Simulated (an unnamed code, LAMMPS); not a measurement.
# Glassy 67P2O5-33MgO (mol %) (80 atoms) in motion, part 3 of 3

How do the atoms of glassy 67P2O5-33MgO (mol %) (80 atoms) move, and what local order do they keep?

unnamed code; Kohn-Sham DFT, PBE, PAW (set soft_2), plane waves.

The cell: 20 P, 5 Mg and 55 O. The quench rate of 25 K/ps is many orders above laboratory rates. The starting topology of bonds comes from the classical model. Only the Γ point is sampled, in a cell whose shortest periodic width is 10 Å.

So far, density (g/cm³): step 4 (distances and neighbours late in the run) 2.73.

### 5. Single point at the last frame (continued)

States in the cell by windows of 1 eV, zero at the Fermi level; the larger projections on atomic orbitals stand beside the total:

| from (eV) | to (eV) | total | O p | P p | O s |
| --- | --- | --- | --- | --- | --- |
| -10 | -9 | 13.3 | 8.7 | 3.1 | 0.7 |
| -9 | -8 | 9.1 | 6.3 | 2.3 | 0.3 |
| -8 | -7 | 8.1 | 5.6 | 1.0 | 0.9 |
| -7 | -6 | 26.7 | 19.2 | 3.0 | 3.0 |
| -6 | -5 | 37.2 | 29.3 | 3.3 | 3.1 |
| -5 | -4 | 38.8 | 33.3 | 2.3 | 1.9 |
| -4 | -3 | 45.7 | 41.1 | 1.8 | 1.4 |
| -3 | -2 | 51.4 | 47.4 | 1.7 | 0.9 |
| -2 | -1 | 51.2 | 48.5 | 1.1 | 0.5 |
| -1 | 0 | 19.9 | 19.0 | 0.3 | 0.1 |
| 0 | 1 | 1.0 | 0.9 | 0.0 | 0.0 |
| 1 | 2 | 0.0 | 0.0 | 0.0 | 0.0 |
| 2 | 3 | 1.5 | 0.3 | 0.2 | 0.3 |
| 3 | 4 | 3.7 | 0.7 | 0.7 | 0.6 |
| 4 | 5 | 5.0 | 1.1 | 0.9 | 0.7 |

With fixed occupations the program's Fermi level is the highest filled level; weight inside the gap is the broadening of levels at its edges.

Between -26 and -10 eV lie 138 more states.

The stored curve holds about 440 of the 480 electrons; the rest, give or take the few that broadening carries across the Fermi level, lie in deeper levels below its range.

The levels nearest the highest filled one (over half full), pooled over k-points and spins:

| level less the highest filled one (eV) | occupation |
| --- | --- |
| -0.697 | 2 |
| -0.627 | 2 |
| -0.507 | 2 |
| -0.477 | 2 |
| -0.237 | 2 |
| 0 | 2 |
| 2.94 | 0 |
| 3.87 | 0 |
| 3.96 | 0 |
| 4.47 | 0 |
| 4.73 | 0 |
| 5.13 | 0 |

Electrostatic potential energy in the bc plane at fractional x = 0.626, with atoms of P and Mg and O within 0.2 Å of it. With pseudopotentials it is smooth inside the atoms' cores, unlike the true potential.

Ten even steps from '0' (-52 eV) to '9' (11 eV), each cell a mean:
```
9730005899999999999842279999
6640015899999999999952268888
1354355689999999999986433563
0268852259999999999997300142
5699962148999999999997200156
9999985468999999999998632479
9999974225899999999999877899
9999861001689999999999988999
9985552002799999999999999999
9962256336899999999999999999
9874478888999999999988999999
8777899999999999998766889999
7556899999999999987301589998
7446899984479999987100489998
8657999961149999987423689999
8324899973369999998877899999
7213899998789999999999999999
9646999999889999999999999999
9999999999999999999999999999
9999999999999999888899999999
9999999999999998755789999999
9999999999999998622689999999
9987788889999998644789999999
9863247889999999878886799999
```
Columns run along b (10.0 Å; values clipped at the 3rd and 97th percentile), rows up along c (10.0 Å). Atoms in or near the plane, at fractional coordinates: P at (0.85, 0.82), P at (0.27, 0.66), Mg at (0.73, 0.43), O at (0.77, 0.95), O at (0.25, 0.82), O at (0.08, 0.31), O at (0.01, 0.86), O at (0.35, 0.38).

Valence density in the bc plane at fractional x = 0.626, with atoms of P and Mg and O within 0.2 Å of it. It is the smooth field of the valence electrons, not physical close to the nuclei.

Ten steps, logarithmic in the rise over the least value, from '0' (0 e/Å³) to '9' (21 e/Å³), each cell a mean:
```
1222122211000000001357642001
4432122210000000000257642123
7643344431000000000134543346
7642246752000000000012321346
5421246752000000000001211234
2110134542100000000001233222
0000123322100000000001233210
0012222112210000000001233210
0135543212210000000000122100
0246643222110001111000011000
1245532111000001221000000000
1223311000000001111121001111
2222100012210000011587301111
2232100135542000001799400111
2443210257753100000466200001
3665310146652100000011000001
4676310123331100000001110001
2554200001111111000011221001
1221100000001111000011221000
0000000000000111000001110000
0000000110000011133100000000
0000011221000001366200000000
0112222332100000244111100000
0122222332100000011234421000
```
Columns run along b (10.0 Å), rows up along c (10.0 Å). Atoms in or near the plane, at fractional coordinates: P at (0.85, 0.82), P at (0.27, 0.66), Mg at (0.73, 0.43), O at (0.77, 0.95), O at (0.25, 0.82), O at (0.08, 0.31), O at (0.01, 0.86), O at (0.35, 0.38).

Mean Löwdin charges: Mg +1.64, O -0.79, P +2.17 e (they miss 1.6 % of the electrons, so they add up to more than the cell's charge).

A closer look about O36, which has 3 bonded neighbours where the commonest count for O is 2: 12 atoms, nearest first, numbered in the order of the input, with positions taken from that point.

| atom | x | y | z | distance (Å) | bonds | Löwdin charge (e) | Fx | Fy | Fz (eV/Å) |
| --- | --- | --- | --- | --- | --- | --- | --- | --- | --- |
| O36 | 0.00 | 0.00 | 0.00 | 0.00 | 3 | -0.93 | 0.55 | -0.48 | 0.56 |
| P19 | -1.15 | 0.93 | 0.37 | 1.53 | 4 | 2.13 | 0.38 | 1.08 | -0.19 |
| Mg21 | 0.94 | -0.70 | 1.96 | 2.29 | 5 | 1.63 | 0.01 | 0.24 | 0.03 |
| Mg22 | 0.36 | -1.71 | -1.48 | 2.29 | 5 | 1.64 | 0.35 | 0.90 | -0.78 |
| O44 | -2.45 | -0.23 | -0.12 | 2.46 | 2 | -0.70 | 0.42 | -0.19 | 0.35 |
| O54 | -1.26 | 1.29 | 1.84 | 2.58 | 2 | -0.88 | 0.04 | -0.85 | -0.84 |
| O39 | -1.50 | 2.00 | -0.68 | 2.59 | 2 | -0.75 | -0.48 | -0.18 | 0.76 |
| O60 | 0.85 | 2.74 | 0.73 | 2.96 | 1 | -0.74 | -0.06 | -0.11 | 0.76 |
| O33 | 0.66 | -0.34 | -2.87 | 2.97 | 2 | -0.89 | 0.16 | 1.21 | -2.02 |
| O79 | -0.14 | -2.97 | -0.21 | 2.98 | 2 | -0.97 | -0.82 | 0.62 | -0.21 |
| O52 | 2.76 | -1.10 | 0.69 | 3.05 | 2 | -0.81 | 0.08 | -0.07 | 0.22 |
| O70 | -1.00 | -1.60 | 2.42 | 3.07 | 2 | -0.90 | -0.38 | 0.40 | -0.50 |

The column of bonds counts only the pairs O-P within 2.11 Å, O-Mg within 2.48 Å; other neighbours, such as metal atoms beside each other in a compound, aren't counted, and periodic images can show an atom twice.

### 6. Results

```
mean temperature, second half                                : 362.2 K
temperature swing, second half                               : 33.96 K
slope of the conserved energy against time, by least squares : -0.4085 meV/atom/ps
free energy per atom                                         : -699.5833 eV/atom
pressure                                                     : -0.7086 GPa
r.m.s. force component                                       : 0.9019 eV/Å
gap (highest filled to lowest empty level)             : 2.936 eV
wall time of the 2 DFT runs                                  : 27 min
```

In words: Over the second half of 323 fs the temperature averages 362 K, falling from about 395 to 321 K (means over the first and last quarter of that half). The conserved energy stays within 0.27 meV/atom, peak to peak. The mean temperature of 362 K lies well off the 300 K of the input, so the thermostat hasn't yet brought the run to equilibrium. The count of bonds goes from 107 in the first frame to 107 in the last, by one set of cutoffs: 5 pairs passed out of them and 5 came within. The run spans 0.32 ps, too short for its means to be equilibrium values. With the cutoffs above, 80 % of Mg atoms have 5, 87 % of O atoms have 2 and 90 % of P atoms have 4 bonded neighbours. 51 % of the oxygens bridge two formers (P) and 49 % are non-bridging.

Between filled and empty levels lie 2.94 eV (at Γ alone); a semilocal functional tends to put such gaps too low. In a disordered cell it changes from sample to sample, and tail or defect levels can set it.

Caveats: The starting topology of bonds comes from the classical model; in DFT 5 of its 107 bonded pairs passed out of the cutoffs and 5 came within them. The stress is far from hydrostatic: its diagonal is 2.6, -2.0, -2.7 GPa, compression counted positive. The pressure of a single frame lacks the kinetic term, about 0.41 GPa here.

Measured cost of this study's runs, whether or not they are used above (MgP4O11, 80 atoms), on shared hosts:

| program | run | level | k-mesh | cutoff | hardware | wall time |
| --- | --- | --- | --- | --- | --- | --- |
| unnamed code | dynamics of 323 steps | PBE | 1×1×1 | 420 eV | 4 threads of Arm Neoverse V1 | 27 min |
| unnamed code | SCF and DOS | PBE | 1×1×1 | 420 eV | 4 threads of Arm Neoverse V1 | 15 s |

[Logs are printed without paths, hosts, clocks, repeated set-up lines and the standing remarks that a program may print on its own settings, such as how far it seeks lower states.]

[Hosts, paths, dates, database ids (printed as entryN), source tags and the programs' standing remarks are cut or masked in the printed files.]
